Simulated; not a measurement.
Computed results, one entry a study.

**linear Ca chain under tension and compression**

The cell holds 1 atom: 1 Ca. Its edges and angles: a = 7.500 Å, b = 7.500 Å, c = 4.092 Å, α = 90.0°, β = 90.0°, γ = 90.0°. Vacuum lies along a and b. The structure's axis is c.

```xyz
1
Lattice="7.5000 0.0000 0.0000 0.0000 7.5000 0.0000 0.0000 0.0000 4.0924" Properties=species:S:1:pos:R:3
Ca    3.7500    3.7500    0.0000
```

```yaml
method: DFT RPBE, plane waves, PAW; relaxation of a chain's period (and 1 further level or step)
program: unnamed code
settings_of_one_run: cutoff 420 eV, 1×1×25 k-mesh, Fermi-Dirac occupations, smearing width 0.05 eV, collinear spin, starting moments 0.5 μB
cost: 10 runs, 8.9 min in all on 4 threads of Arm Neoverse V2, shared host (the runs of this entry)
notes: The run is spin-polarised, with a total moment of 0.00 μB a cell (absolute 0.28). Values taken over the cell’s volume include its vacuum. The program’s warnings: seeded moment not kept. No search over magnetic orders was made; another may lie lower. For the perfect chain only parallel moments were started; its antiparallel and spiral orders were not tested. The lead’s cell of one atom keeps the chain straight and evenly spaced; a zigzag or dimerised form may lie lower.
relaxed_cell_length: 4.092 Å
conductance_at_period_x_0p88: 1.23 G₀
conductance_at_period_x_1p0: 0.0140 G₀
conductance_at_period_x_1p13: 1.8e-4 G₀
conductance_at_period_x_1p3: 1.1e-8 G₀
absolute_moment_at_period_x_0p88: 0.170 μB
absolute_moment_at_period_x_1p0: 0.307 μB
absolute_moment_at_period_x_1p3: 0 μB
```

The conductance goes from 1.23 G₀ at the shortest period to 1.1e-8 G₀ at the longest, while the magnetic state changes too. Transport is coherent and elastic here: the atoms are frozen, so scattering by vibrations plays no part.

[Logs are printed without paths, hosts, clocks, repeated set-up lines and the standing remarks that a program may print on its own settings, such as how far it seeks lower states.]

[Hosts, paths, dates, database ids (printed as entryN), source tags and the programs' standing remarks are cut or masked in the printed files.]
